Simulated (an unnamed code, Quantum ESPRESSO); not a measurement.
# F-AlN-H chair, 1 layer in a field-effect set-up, part 3 of 7

How rigid are the bands of F-AlN-H chair, 1 layer under field-effect doping?

Quantum ESPRESSO 7.5; plane-wave DFT, LDA, GBRV ultrasoft pseudopotentials; geometry by the unnamed code with PAW datasets.

So far. Step 3 (Self-consistent run: neutral sheet, no gate): The run needed 22 iterations to bring the estimated error under 1e-07 Ry.

## Step 6: Band structure: neutral sheet, no gate

The density is frozen and the levels are solved along a path.

g0.bands.in

```
&control
  prefix = 'g0.bands'
  outdir = './out'
  pseudo_dir = './pseudo'
  calculation = 'bands'
  tefield = .true.
  dipfield = .true.
/
&system
  ibrav = 0
  nat = 4
  ntyp = 4
  ecutwfc = 40
  ecutrho = 200
  occupations = 'smearing'
  smearing = 'fd'
  degauss = 0.004
  edir = 3
  emaxpos = 0.215987
  eopreg = 0.01
  eamp = 0.0
  nbnd = 14
/
&electrons
  conv_thr = 1e-07
  mixing_beta = 0.4
  electron_maxstep = 120
  mixing_mode = 'local-TF'
/
ATOMIC_SPECIES
  H   1.0080  h_lda_v1.4.uspp.F.UPF
  N   14.0070  n_lda_v1.2.uspp.F.UPF
  Al  26.9815  al_lda_v1.uspp.F.UPF
  F   18.9984  f_lda_v1.4.uspp.F.UPF
CELL_PARAMETERS angstrom
  3.16612095792752 0.00000000000000 -0.00000000000000
  -1.58306047896376 2.74194118101956 0.00000000000000
  -0.00000000000000 -0.00000000000000 25.44000000000000
ATOMIC_POSITIONS crystal
  H   0.666666666667 0.333333333333 0.433239216250
  N   0.666666666667 0.333333333333 0.473633002395
  Al  0.333333333333 0.666666666667 0.499509576585
  F   0.333333333333 0.666666666667 0.563743990870
K_POINTS crystal_b
4
  0.0000000000 0.0000000000 0.0000000000 14
  0.5000000000 0.0000000000 0.0000000000 14
  0.3333333333 0.3333333333 0.0000000000 14
  0.0000000000 0.0000000000 0.0000000000 1
```

The run is started by

```bash
$ cp -r out/g0.save out/g0.bands.save
$ cp out/g0.xml out/g0.bands.xml
$ OMP_NUM_THREADS=1 mpirun -n 4 pw.x -nk 4 -in g0.bands.in > g0.bands.out
```

The log of the run:

```text
[banner, memory and clock lines left out]
Program PWSCF v.7.5 starts

          URL

     Presently no symmetry can be used with electric field

     Atomic positions and unit cell read from directory:
     ./out/g0.bands.save/

     G-vector sticks info

     bravais-lattice index     =            0
     lattice parameter (alat)  =       5.9831  a.u.
     unit-cell volume          =    1490.3880 (a.u.)^3
     number of atoms/cell      =            4
     number of atomic types    =            4
     number of electrons       =        16.00
     number of Kohn-Sham states=           14
     kinetic-energy cutoff     =      40.0000  Ry
     charge density cutoff     =     200.0000  Ry
     Exchange-correlation=  SLA  PZ   NOGX NOGC
                           (   1   1   0   0   0   0   0)

     celldm(1)=   5.983101  celldm(2)=   0.000000  celldm(3)=   0.000000
     celldm(4)=   0.000000  celldm(5)=   0.000000  celldm(6)=   0.000000

     crystal axes: (cart. coord. in units of alat)
               a(1) = (   1.000000   0.000000  -0.000000 )
               a(2) = (  -0.500000   0.866025   0.000000 )
               a(3) = (  -0.000000  -0.000000   8.035069 )

     reciprocal axes: (cart. coord. in units 2 pi/alat)
               b(1) = (  1.000000  0.577350  0.000000 )
               b(2) = (  0.000000  1.154701  0.000000 )
               b(3) = (  0.000000  0.000000  0.124454 )

     PseudoPot. # 1 for H  read from file:
     ./pseudo/h_lda_v1.4.uspp.F.UPF
     Pseudo is Ultrasoft, Zval =  1.0
     Generated by new atomic code, or converted to UPF format
     Using radial grid of  615 points,  2 beta functions with:
                l(1) =   0
                l(2) =   0
     Q(r) pseudized with  8 coefficients,  rinner =    0.700

     PseudoPot. # 2 for N  read from file:
     ./pseudo/n_lda_v1.2.uspp.F.UPF
     Pseudo is Ultrasoft + core correction, Zval =  5.0
     Generated by new atomic code, or converted to UPF format
     Using radial grid of  729 points,  4 beta functions with:
                l(1) =   0
                l(2) =   0
                l(3) =   1
                l(4) =   1
     Q(r) pseudized with  8 coefficients,  rinner =    0.900   0.900   0.900

     PseudoPot. # 3 for Al read from file:
     ./pseudo/al_lda_v1.uspp.F.UPF
     Pseudo is Ultrasoft + core correction, Zval =  3.0
     Generated by new atomic code, or converted to UPF format
     Using radial grid of  893 points,  3 beta functions with:
                l(1) =   0
                l(2) =   1
                l(3) =   2
     Q(r) pseudized with  8 coefficients,  rinner =    0.900   0.900   0.900
                                                       0.900   0.900

     PseudoPot. # 4 for F  read from file:
     ./pseudo/f_lda_v1.4.uspp.F.UPF
     Pseudo is Ultrasoft, Zval =  7.0
     Generated by new atomic code, or converted to UPF format
     Using radial grid of  799 points,  4 beta functions with:
                l(1) =   0
                l(2) =   0
                l(3) =   1
                l(4) =   1
     Q(r) pseudized with  8 coefficients,  rinner =    0.950   0.950   0.950

     atomic species   valence    mass     pseudopotential
     H                 1.00     1.00800     H ( 1.00)
     N                 5.00    14.00700     N ( 1.00)
     Al                3.00    26.98150     Al( 1.00)
     F                 7.00    18.99840     F ( 1.00)

     No symmetry found

   Cartesian axes

     site n.     atom                  positions (alat units)
         1        H      tau(   1) = (   0.5000000   0.2886751   3.4811069  )
         2        N      tau(   2) = (   0.5000000   0.2886751   3.8056738  )
         3        Al     tau(   3) = (  -0.0000000   0.5773503   4.0135939  )
         4        F      tau(   4) = (  -0.0000000   0.5773503   4.5297218  )

     number of k points=    43  Fermi-Dirac smearing, width (Ry)=  0.0040
                       cart. coord. in units 2pi/alat
        k(    1) = (   0.0000000   0.0000000   0.0000000), wk =   0.0465116
        k(    2) = (   0.0357143   0.0206197   0.0000000), wk =   0.0465116
        k(    3) = (   0.0714286   0.0412393   0.0000000), wk =   0.0465116
        k(    4) = (   0.1071429   0.0618590   0.0000000), wk =   0.0465116
        k(    5) = (   0.1428571   0.0824786   0.0000000), wk =   0.0465116
        k(    6) = (   0.1785714   0.1030983   0.0000000), wk =   0.0465116
        k(    7) = (   0.2142857   0.1237179   0.0000000), wk =   0.0465116
        k(    8) = (   0.2500000   0.1443376   0.0000000), wk =   0.0465116
        k(    9) = (   0.2857143   0.1649572   0.0000000), wk =   0.0465116
        k(   10) = (   0.3214286   0.1855769   0.0000000), wk =   0.0465116
        k(   11) = (   0.3571429   0.2061965   0.0000000), wk =   0.0465116
        k(   12) = (   0.3928571   0.2268162   0.0000000), wk =   0.0465116
        k(   13) = (   0.4285714   0.2474358   0.0000000), wk =   0.0465116
        k(   14) = (   0.4642857   0.2680555   0.0000000), wk =   0.0465116
        k(   15) = (   0.5000000   0.2886751   0.0000000), wk =   0.0465116
        k(   16) = (   0.4880952   0.3092948   0.0000000), wk =   0.0465116
        k(   17) = (   0.4761905   0.3299144   0.0000000), wk =   0.0465116
        k(   18) = (   0.4642857   0.3505341   0.0000000), wk =   0.0465116
        k(   19) = (   0.4523810   0.3711537   0.0000000), wk =   0.0465116
        k(   20) = (   0.4404762   0.3917734   0.0000000), wk =   0.0465116
        k(   21) = (   0.4285714   0.4123930   0.0000000), wk =   0.0465116
        k(   22) = (   0.4166667   0.4330127   0.0000000), wk =   0.0465116
        k(   23) = (   0.4047619   0.4536324   0.0000000), wk =   0.0465116
        k(   24) = (   0.3928571   0.4742520   0.0000000), wk =   0.0465116
        k(   25) = (   0.3809524   0.4948717   0.0000000), wk =   0.0465116
        k(   26) = (   0.3690476   0.5154913   0.0000000), wk =   0.0465116
        k(   27) = (   0.3571429   0.5361110   0.0000000), wk =   0.0465116
        k(   28) = (   0.3452381   0.5567306   0.0000000), wk =   0.0465116
        k(   29) = (   0.3333333   0.5773503   0.0000000), wk =   0.0465116
        k(   30) = (   0.3095238   0.5361110   0.0000000), wk =   0.0465116
        k(   31) = (   0.2857143   0.4948717   0.0000000), wk =   0.0465116
        k(   32) = (   0.2619048   0.4536324   0.0000000), wk =   0.0465116
        k(   33) = (   0.2380952   0.4123930   0.0000000), wk =   0.0465116
        k(   34) = (   0.2142857   0.3711537   0.0000000), wk =   0.0465116
        k(   35) = (   0.1904762   0.3299144   0.0000000), wk =   0.0465116
        k(   36) = (   0.1666667   0.2886751   0.0000000), wk =   0.0465116
[...]
k = 0.0714 0.0412 0.0000 (  6271 PWs)   bands (ev):

   -27.3334 -22.3818 -13.3909  -9.5249  -8.5321  -8.3597  -7.9451  -7.8522
    -4.5730  -2.3922  -0.8728  -0.1030   2.0359   3.5468

          k = 0.1071 0.0619 0.0000 (  6305 PWs)   bands (ev):

   -27.3224 -22.3318 -13.3476  -9.5619  -8.7821  -8.4225  -8.0378  -7.8591
    -4.4161  -2.2035  -0.6938  -0.0467   2.1272   3.4416

          k = 0.1429 0.0825 0.0000 (  6341 PWs)   bands (ev):

   -27.3077 -22.2640 -13.2892  -9.6598  -9.0426  -8.5023  -8.1446  -7.8703
    -4.2198  -1.9683  -0.4867   0.0339   2.2520   3.2062

          k = 0.1786 0.1031 0.0000 (  6341 PWs)   bands (ev):

   -27.2902 -22.1805 -13.2177  -9.8845  -9.2163  -8.5933  -8.2609  -7.8859
    -3.9905  -1.7005  -0.3305   0.1773   2.4031   2.9987

          k = 0.2143 0.1237 0.0000 (  6341 PWs)   bands (ev):

   -27.2705 -22.0845 -13.1357 -10.2229  -9.2919  -8.6903  -8.3818  -7.9051
    -3.7308  -1.4115  -0.2901   0.4112   2.5529   2.8907

          k = 0.2500 0.1443 0.0000 (  6336 PWs)   bands (ev):

   -27.2497 -21.9796 -13.0464 -10.6019  -9.3239  -8.7881  -8.5020  -7.9267
    -3.4423  -1.1210  -0.3193   0.6763   2.6224   2.9503

          k = 0.2857 0.1650 0.0000 (  6352 PWs)   bands (ev):

   -27.2289 -21.8705 -12.9534 -10.9788  -9.3403  -8.8820  -8.6163  -7.9492
    -3.1279  -0.9014  -0.2986   0.9122   2.6020   3.1341

          k = 0.3214 0.1856 0.0000 (  6336 PWs)   bands (ev):

   -27.2090 -21.7625 -12.8602 -11.3317  -9.3507  -8.9682  -8.7202  -7.9712
    -2.7938  -0.8668  -0.0786   1.0829   2.5063   3.3614

          k = 0.3571 0.2062 0.0000 (  6336 PWs)   bands (ev):

   -27.1911 -21.6617 -12.7700 -11.6467  -9.3583  -9.0432  -8.8100  -7.9913
    -2.4539  -0.9280   0.2734   1.1699   2.3315   3.6096

          k = 0.3929 0.2268 0.0000 (  6346 PWs)   bands (ev):

   -27.1762 -21.5744 -12.6846 -11.9145  -9.3641  -9.1043  -8.8830  -8.0083
    -2.1383  -0.9627   0.6037   1.2083   2.1475   3.7919

          k = 0.4286 0.2474 0.0000 (  6340 PWs)   bands (ev):

   -27.1649 -21.5067 -12.6035 -12.1302  -9.3683  -9.1494  -8.9369  -8.0212
    -1.9026  -0.8965   0.6311   1.4333   2.0455   3.6098

          k = 0.4643 0.2681 0.0000 (  6342 PWs)   bands (ev):

   -27.1578 -21.4637 -12.5223 -12.2938  -9.3708  -9.1771  -8.9701  -8.0292
    -1.7861  -0.7198   0.4085   1.7480   2.1411   3.1282

          k = 0.5000 0.2887 0.0000 (  6332 PWs)   bands (ev):

   -27.1555 -21.4489 -12.4530 -12.3909  -9.3716  -9.1864  -8.9813  -8.0319
    -1.7566  -0.5977   0.2655   1.8168   2.5273   2.6444

          k = 0.4881 0.3093 0.0000 (  6362 PWs)   bands (ev):

   -27.1552 -21.4475 -12.4482 -12.3887  -9.3810  -9.2030  -8.9731  -8.0383
    -1.7368  -0.5888   0.2770   1.8240   2.5301   2.6482

          k = 0.4762 0.3299 0.0000 (  6374 PWs)   bands (ev):

   -27.1545 -21.4433 -12.4342 -12.3816  -9.4175  -9.2374  -8.9546  -8.0565
    -1.6788  -0.5624   0.3113   1.8450   2.5370   2.6607

          k = 0.4643 0.3505 0.0000 (  6370 PWs)   bands (ev):

   -27.1532 -21.4365 -12.4132 -12.3678  -9.4970  -9.2633  -8.9337  -8.0854
    -1.5871  -0.5190   0.3676   1.8785   2.5447   2.6845

          k = 0.4524 0.3712 0.0000 (  6392 PWs)   bands (ev):

   -27.1516 -21.4272 -12.3905 -12.3422  -9.6186  -9.2750  -8.9128  -8.1231
    -1.4679  -0.4599   0.4444   1.9209   2.5502   2.7221

          k = 0.4405 0.3918 0.0000 (  6396 PWs)   bands (ev):

   -27.1496 -21.4158 -12.3706 -12.3010  -9.7706  -9.2789  -8.8918  -8.1678
    -1.3278  -0.3865   0.5379   1.9648   2.5555   2.7735

          k = 0.4286 0.4124 0.0000 (  6408 PWs)   bands (ev):

   -27.1473 -21.4028 -12.3521 -12.2460  -9.9436  -9.2791  -8.8703  -8.2176
    -1.1731  -0.3008   0.6419   1.9952   2.5700   2.8364

          k = 0.4167 0.4330 0.0000 (  6422 PWs)   bands (ev):

   -27.1448 -21.3887 -12.3335 -12.1798 -10.1300  -9.2777  -8.8475  -8.2707
    -1.0084  -0.2050   0.7464   1.9900   2.6113   2.9078

          k = 0.4048 0.4536 0.0000 (  6408 PWs)   bands (ev):

   -27.1423 -21.3740 -12.3145 -12.1037 -10.3236  -9.2757  -8.8232  -8.3257
    -0.8366  -0.1014   0.8379   1.9335   2.6935   2.9839

          k = 0.3929 0.4743 0.0000 (  6406 PWs)   bands (ev):

   -27.1398 -21.3594 -12.2953 -12.0190 -10.5184  -9.2736  -8.7972  -8.3809
    -0.6591   0.0074   0.8990   1.8317   2.8139   3.0623

          k = 0.3810 0.4949 0.0000 (  6442 PWs)   bands (ev):

   -27.1375 -21.3457 -12.2766 -11.9271 -10.7088  -9.2718  -8.7694  -8.4350
    -0.4761   0.1178   0.9109   1.7073   2.9576   3.1450

          k = 0.3690 0.5155 0.0000 (  6446 PWs)   bands (ev):

   -27.1354 -21.3337 -12.2592 -11.8305 -10.8883  -9.2704  -8.7402  -8.4863
    -0.2875   0.2248   0.8579   1.5871   3.0997   3.2431

          k = 0.3571 0.5361 0.0000 (  6468 PWs)   bands (ev):

   -27.1338 -21.3241 -12.2443 -11.7343 -11.0482  -9.2695  -8.7105  -8.5327
    -0.0933   0.3197   0.7384   1.4906   3.2072   3.3679

          k = 0.3452 0.5567 0.0000 (  6462 PWs)   bands (ev):

   -27.1328 -21.3177 -12.2334 -11.6521 -11.1714  -9.2690  -8.6834  -8.5703
     0.1052   0.3815   0.5771   1.4269   3.2679   3.5005

          k = 0.3333 0.5774 0.0000 (  6462 PWs)   bands (ev):

   -27.1324 -21.3155 -12.2291 -11.6165 -11.2216  -9.2689  -8.6702  -8.5871
     0.2865   0.3170   0.4929   1.4036   3.2863   3.5883

          k = 0.3095 0.5361 0.0000 (  6446 PWs)   bands (ev):

   -27.1341 -21.3259 -12.2540 -11.6984 -11.0723  -9.2689  -8.7023  -8.5398
    -0.1579   0.3749   0.7652   1.4968   3.0512   3.2675

          k = 0.2857 0.4949 0.0000 (  6430 PWs)   bands (ev):

   -27.1396 -21.3599 -12.3388 -11.7514 -10.8053  -9.2676  -8.7321  -8.4633
    -0.6679   0.2068   1.1802   1.7053   2.3737   3.2011

          k = 0.2619 0.4536 0.0000 (  6398 PWs)   bands (ev):

   -27.1494 -21.4196 -12.4601 -11.7099 -10.5119  -9.2631  -8.7355  -8.3820
    -1.1866   0.0316   1.4274   1.7605   2.0021   3.1997

          k = 0.2381 0.4124 0.0000 (  6388 PWs)   bands (ev):

   -27.1635 -21.5041 -12.5858 -11.5909 -10.2147  -9.2536  -8.7099  -8.3003
    -1.6968  -0.1002   0.9646   1.8270   2.1342   3.3704

          k = 0.2143 0.3712 0.0000 (  6374 PWs)   bands (ev):

   -27.1815 -21.6097 -12.7069 -11.4010  -9.9290  -9.2354  -8.6559  -8.2207
    -2.1857  -0.1752   0.3963   1.7398   2.2335   3.6797

          k = 0.1905 0.3299 0.0000 (  6350 PWs)   bands (ev):

   -27.2028 -21.7301 -12.8246 -11.1424  -9.6734  -9.1990  -8.5771  -8.1454
    -2.6441  -0.2016  -0.1305   1.4516   2.3225   3.4798

          k = 0.1667 0.2887 0.0000 (  6348 PWs)   bands (ev):

   -27.2264 -21.8581 -12.9398 -10.8221  -9.4789  -9.1184  -8.4797  -8.0758
    -3.0655  -0.6206  -0.1825   1.0791   2.4148   3.1824

          k = 0.1429 0.2474 0.0000 (  6336 PWs)   bands (ev):

   -27.2509 -21.9861 -13.0508 -10.4563  -9.3663  -8.9713  -8.3724  -8.0132
    -3.4461  -1.0576  -0.1644   0.6889   2.5207   2.9081

          k = 0.1190 0.2062 0.0000 (  6340 PWs)   bands (ev):

   -27.2750 -22.1067 -13.1543 -10.0783  -9.2861  -8.7935  -8.2639  -7.9588
    -3.7840  -1.4491  -0.1906   0.3345   2.5245   2.8237

          k = 0.0952 0.1650 0.0000 (  6334 PWs)   bands (ev):

   -27.2971 -22.2139 -13.2462  -9.7612  -9.1524  -8.6246  -8.1595  -7.9138
    -4.0785  -1.7964  -0.3396   0.0984   2.3465   3.0343

          k = 0.0714 0.1237 0.0000 (  6306 PWs)   bands (ev):

   -27.3160 -22.3024 -13.3223  -9.5931  -8.8962  -8.4843  -8.0603  -7.8799
    -4.3285  -2.0970  -0.5910  -0.0153   2.1818   3.3269

          k = 0.0476 0.0825 0.0000 (  6288 PWs)   bands (ev):

   -27.3304 -22.3683 -13.3792  -9.5327  -8.5993  -8.3832  -7.9654  -7.8586
    -4.5292  -2.3396  -0.8226  -0.0876   2.0604   3.5372

          k = 0.0238 0.0412 0.0000 (  6254 PWs)   bands (ev):

   -27.3394 -22.4090 -13.4144  -9.5120  -8.3821  -8.3243  -7.8836  -7.8496
    -4.6658  -2.5020  -0.9755  -0.1355   1.9868   3.5269

          k = 0.0000 0.0000 0.0000 (  6277 PWs)   bands (ev):

   -27.3425 -22.4227 -13.4264  -9.5069  -8.3052  -8.3052  -7.8480  -7.8480
    -4.7156  -2.5598  -1.0284  -0.1527   1.9621   3.5063

     XML data file, pseudopotentials, collected wavefunctions

[key lines of the parts left out:]
Dipole field         -0.0057 Ry au,
```

This step gave:

| Property | Result |
| --- | --- |
| valence top, on the run's zero | -7.848 eV |
| gap by band count | 3.132 eV |

Band numbers count within the set of bands kept for display. Electronic bands along the path, in eV, zero at the highest filled level of the SCF mesh; v1 is the highest filled band, c1 the lowest empty one:

```
  point     v4     v3     v2     v1    c1    c2    c3
      Γ  -0.46  -0.46   0.00   0.00  3.13  5.29  6.82
halfway  -1.48  -0.94  -0.65  -0.08  4.41  6.73  7.53
      M  -1.52  -1.34  -1.13  -0.18  6.09  7.25  8.11
halfway  -2.28  -1.43  -1.00  -0.42  6.84  7.64  8.59
      K  -3.37  -1.42  -0.82  -0.74  8.13  8.16  8.34
halfway  -1.63  -1.27  -0.63  -0.23  4.78  7.23  7.66
      Γ  -0.46  -0.46   0.00   0.00  3.13  5.29  6.82
```

The electronic bands as a text plot (rows in eV, shown from -5.6 to 6.8 only):

```
    6.6 |+       +++            +++           +       +++       +
    6.0 |     +++         ++++++               ++        ++
    5.5 |+++++         +++                       ++        ++++++
    5.0 |            ++                            +++
    4.5 |          ++                                 ++
    4.0 |       +++                                     +++
    3.5 |  +++++                                           +++
    2.9 |++                                                   +++
    2.4 |
    1.9 |
    1.4 |
    0.9 |
    0.4 |
   -0.2 |**************************              ****************
   -0.7 |**************            ******************************
   -1.2 |    ************************************************
   -1.7 |*******   ***************                 ***** ********
   -2.2 |       ***               ***          ****     *
   -2.7 |          *                 *      ***     ****
   -3.3 |           ***               ******       *
   -3.8 |              *              *************
   -4.3 |               **********************
   -4.8 |            ***********              ******
   -5.3 |************                               *************
         Γ                   M           K                      Γ
```

Along this path the valence top lies at Γ and the conduction bottom at Γ.

(Continued in part 4 of 7.)

[Logs are printed without paths, hosts, clocks, repeated set-up lines and the standing remarks that a program may print on its own settings, such as how far it seeks lower states.]

[Hosts, paths, dates, database ids (printed as entryN), source tags and the programs' standing remarks are cut or masked in the printed files.]

[Maps of the electrostatic potential energy from the unnamed code leave out the sawtooth potential of an applied field or a dipole correction, so their vacuum need not be flat; planar profiles and work functions include it.]
